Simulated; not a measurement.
# Ionisation potential and electron affinity of SnS (puckered)

How far do hybrids and GW move each band edge of SnS (puckered) on an absolute scale?

Program: an electronic-structure code. Level of theory: density functionals and G0W0, plane waves, PAW, Coulomb interaction cut off across the vacuum. Results are calculated unless marked as measured.

Most raw output is cut from this account.

**1. The starting structure**

The cell holds 8 atoms: 4 Sn and 4 S. Its edges and angles: a = 4.277 Å, b = 4.028 Å, c = 40.100 Å, α = 90.0°, β = 90.0°, γ = 90.0°. Regions: layer 1, 4 atoms (2 Sn and 2 S); layer 2, 4 atoms (2 Sn and 2 S). Vacuum lies along c.

The structure was relaxed with PBE-D3(BJ). The runs that relaxed it are not among those shown. The default PAW set here is soft_2. Its files were made with PBE. The Coulomb interaction is cut off across the vacuum.

**2. PBE, 4×6×1 mesh**

Levels along a band path, at the cheap level, show where the edges lie and whether the meshes to come will hold them.

This step: DFT, PBE, plane waves, PAW.

File input.yaml:

```yaml
crystal:
  lattice:
    - [4.2770633389, 0.0, 0.0]
    - [0.0, 4.027955396, 0.0]
    - [0.0, 0.0, 40.1]
  atoms:
    - { symbol: Sn, position: [0.1001419708, 0.25, 0.394526042] }
    - { symbol: Sn, position: [0.6049063369, 0.75, 0.4670840176] }
    - { symbol: S, position: [0.5171980031, 0.75, 0.4024525329] }
    - { symbol: S, position: [0.0182043658, 0.25, 0.4589668621] }
    - { symbol: Sn, position: [0.8998580292, 0.75, 0.605473958] }
    - { symbol: Sn, position: [0.3950936631, 0.25, 0.5329159824] }
    - { symbol: S, position: [0.4828019969, 0.25, 0.5975474671] }
    - { symbol: S, position: [0.9817956342, 0.75, 0.5410331379] }
  periodic: [true, true, false]
kpoints:
  mp_grid: { grid: [4, 6, 1] }
  band_path:
    path: [[0, 0, 0], [0.5, 0, 0], [0.5, 0.5, 0], [0, 0.5, 0], [0, 0, 0]]
    npoints: 10
hamiltonian:
  xc: pbe
scf:
  occupations: { method: fermi_dirac, width: 0.02 }
  n_extra_bands: 6
output:
  eigenvalues: true
  write_density: true
  write_potential: true
  elf: true
  volumetric_format: npy
```

Command:

```sh
$ dft run input.yaml --threads 3 --pin off --max-ram 92160MiB --backend cuda --events-out ev --progress --plain --runs-dir out --devices 1 --max-vram 13GiB  # rebuilt from the run's record
```

The job ended after 8.8 s (1 × NVIDIA H100 80GB HBM3 (shared by 6 runs) with 3 threads of AMD EPYC 7R13 (Zen 3), shared host; peak memory 1.2 GiB; 20 s of CPU time).

This step gave:

```
filled bands                    : 40
gap                             : 1.059 eV
valence top at                  : X
conduction bottom at            : k = (0.000, 0.350, 0.000)
least direct gap                : 1.395 eV
cell height                     : 40.1 Å
thickness between outer atoms   : 8.459 Å
ionisation potential (top face) : 4.367 eV
electron affinity (top face)    : 3.307 eV
```

The gap is indirect, with the least direct gap 0.34 eV higher.

The planar mean of the electrostatic potential energy oscillates, so the rows of the table below give means over windows of 1 Å about each position, cut where the curve ends. Its maxima inside the range that stand out by 2 % of the span (Å: eV): -2.8: -2.31, 0.0: -2.10, 2.8: -2.31. Its minima: -3.7: -10.9, -1.8: -11.0, 1.8: -11.0, 3.7: -10.9.

Planar mean of the electrostatic potential energy against height above the sheet's middle; means over each step:

height above the sheet's middle (Å), planar mean of the electrostatic potential energy (eV) and a bar from the least value:
```
       -9        0.0 ##############################
       -8        0.0 ##############################
       -7        0.0 ##############################
       -6       -0.4 #############################
       -5       -4.5 ################
       -4       -9.7 
       -3       -4.3 #################
       -2       -8.6 ###
       -1       -7.4 #######
        0       -2.9 #####################
        1       -7.4 #######
        2       -8.6 ###
        3       -4.3 #################
        4       -9.7 
        5       -4.5 ################
        6       -0.4 #############################
        7        0.0 ##############################
        8        0.0 ##############################
        9        0.0 ##############################
```

**3. HSE06, 4×6×1 mesh**

HSE06 mixes in a quarter of exact exchange at short range. Exchange couples all pairs of k points, which makes a full band path dear, so levels are read on the mesh and at chosen points.

This step: DFT, HSE06, plane waves, PAW.

input.yaml, as its differences from that of step 2:

```diff
@@ -18,8 +18,14 @@
   band_path:
-    path: [[0, 0, 0], [0.5, 0, 0], [0.5, 0.5, 0], [0, 0.5, 0], [0, 0, 0]]
-    npoints: 10
+    path:
+      - [0.0, 0.0, 0.0]
+      - [0.5, 0.0, 0.0]
+      - [0.5, 0.5, 0.0]
+      - [0.0, 0.5, 0.0]
+      - [0.0, 0.35, 0.0]
+      - [0.45, 0.0, 0.0]
+    npoints: 1
 hamiltonian:
-  xc: pbe
+  xc: hse06
 scf:
-  occupations: { method: fermi_dirac, width: 0.02 }
+  occupations: { method: fixed }
   n_extra_bands: 6
@@ -27,5 +33 @@
   eigenvalues: true
-  write_density: true
-  write_potential: true
-  elf: true
-  volumetric_format: npy
```

Run time: 55 s. Hardware: 1 × NVIDIA H100 80GB HBM3 (shared by 6 runs) with 3 threads; peak memory 2.1 GiB.

This step gave:

| Item | Value |
| --- | --- |
| gap | 1.442 eV |
| valence top at | X |
| conduction bottom at | k = (0.000, 0.350, 0.000) |
| least direct gap | 1.821 eV |
| cell height | 40.1 Å |
| thickness between outer atoms | 8.459 Å |
| ionisation potential (top face) | 4.585 eV |
| electron affinity (top face) | 3.143 eV |
| exact-exchange fraction | 0.25 |

The gap stands +0.38 eV against PBE.

**4. G0W0@PBE, 594 bands, 6×6×1 mesh**

G0W0 replaces the xc potential by the self-energy, built once from these orbitals. Only a window of levels is corrected, while the sums run over the empty bands that the input names.

This step: G0W0 on PBE, plane waves, PAW.

input.yaml, as its differences from that of step 3:

```diff
@@ -16,18 +16,12 @@
 kpoints:
-  mp_grid: { grid: [4, 6, 1] }
-  band_path:
-    path:
-      - [0.0, 0.0, 0.0]
-      - [0.5, 0.0, 0.0]
-      - [0.5, 0.5, 0.0]
-      - [0.0, 0.5, 0.0]
-      - [0.0, 0.35, 0.0]
-      - [0.45, 0.0, 0.0]
-    npoints: 1
+  mp_grid: { grid: [6, 6, 1] }
 hamiltonian:
-  xc: hse06
+  xc: pbe
 scf:
   occupations: { method: fixed }
-  n_extra_bands: 6
-output:
-  eigenvalues: true
+gw:
+  n_empty_bands: 554
+  ecut_chi: 50
+  qp_bands: [v2, c2]
+  qp_kpoints: band_edges
+  screening: { model: contour_deformation }
```

Wall time 84 s (1 × NVIDIA H100 80GB HBM3 (shared by 6 runs) with 3 threads); peak memory 4.1 GiB.

Numbers from this step:

```yaml
bands_summed: 594
plane_waves_in_the_screening_matrix: 599
g0w0_gap_on_the_mesh: 1.467 eV
k_of_the_valence_top: -0.5, 0, 0
k_of_the_conduction_bottom: 0, 0.3333, 0
starting_gap_on_the_mesh: 1.085 eV
least_direct_g0w0_gap_on_the_computed_points: 1.894 eV
```

The gap on the mesh goes from 1.08 eV to 1.47 eV, a correction of +0.38 eV. Between the two edge states, bare exchange in place of the xc potential would open the gap by 3.85 eV, and correlation takes back 3.47 eV. The start differs from the 1.06 eV found before because this mesh misses an edge.

**5. G0W0@PBE, 1379 bands, 6×6×1 mesh**

Bands and screening cutoff are moved together, since each hides the error of the other.

input.yaml, as its differences from that of step 4:

```diff
@@ -21,5 +21,6 @@
   occupations: { method: fixed }
+  convergence: { dr2_threshold: 1.0e-10 }
 gw:
-  n_empty_bands: 554
-  ecut_chi: 50
+  n_empty_bands: 1339
+  ecut_chi: 90.0
   qp_bands: [v2, c2]
```

Run time: 4.2 min. Hardware: 1 × NVIDIA H100 80GB HBM3 (shared by 6 runs) with 3 threads; peak memory 11 GiB; 6.9 min of CPU time.

This step gave:

- bands summed: 1379
- plane waves in the screening matrix: 1335
- G0W0 gap on the mesh: 1.592 eV
- k of the valence top: -0.5, 0, 0
- k of the conduction bottom: 0, 0.3333, 0
- starting gap on the mesh: 1.085 eV
- least direct G0W0 gap on the computed points: 1.992 eV

Against the run with 6×6×1 mesh, 554 empty bands, screening to 50 eV, the gap moves by +0.12 eV.

**6. Edges on one scale**

Energies in eV below the vacuum level of the top face. Times are wall times on 1 × NVIDIA H100 80GB HBM3 (shared by 6 runs) with 3 threads of AMD EPYC 7R13 (Zen 3), shared host, good to a factor of about two.

```
               level   mesh  ionisation potential  electron affinity  difference     time
                 PBE  4×6×1                  4.37               3.31        1.06    8.8 s
               HSE06  4×6×1                  4.58               3.14        1.44     55 s
 G0W0@PBE, 594 bands  6×6×1                  4.37               2.90        1.47     84 s
G0W0@PBE, 1379 bands  6×6×1                  4.69               3.09        1.59  4.2 min
```

**7. Results**

| Property | Result |
| --- | --- |
| PBE | IP 4.37 eV, EA 3.31 eV |
| HSE06 | IP 4.58 eV, EA 3.14 eV |
| G0W0@PBE, 1379 bands (short of the band limit) | IP 4.69 eV, EA 3.09 eV |
| estimated G0W0 limit | IP 4.92 eV, EA 3.24 eV |
| known limits | not at the basis limit; coarse mesh for a sheet; no spin-orbit coupling |

In words: From 594 to 1379 bands the ionisation potential grows by +0.31 eV while the gap changes by +0.12 eV. A line in one over the bands estimates limits of 4.92 eV and 3.24 eV. Absolute G0W0 levels, the valence edge above all, usually converge more slowly with bands than the gap, and all values hold for this one mesh. The mesh in the plane is coarse for a sheet; gap and any exciton binding can still move on denser ones. The many-body steps are scalar-relativistic: spin-orbit coupling is not in them.

[Paths, hosts, dates, memory and timing lines, banners, echoed tables and standing remarks are left out of the program output.]

[Logs are printed without paths, hosts, clocks, repeated set-up lines and the standing remarks that a program may print on its own settings, such as how far it seeks lower states.]

[Runs of the session that timed out or met a known fault of the program may be left out.]

[Cells called generated may have been cut or substituted from an entry of the Crystallography Open Database or the Materials Project.]

[Hosts, paths, dates, database ids (printed as entryN), source tags and the programs' standing remarks are cut or masked in the printed files.]
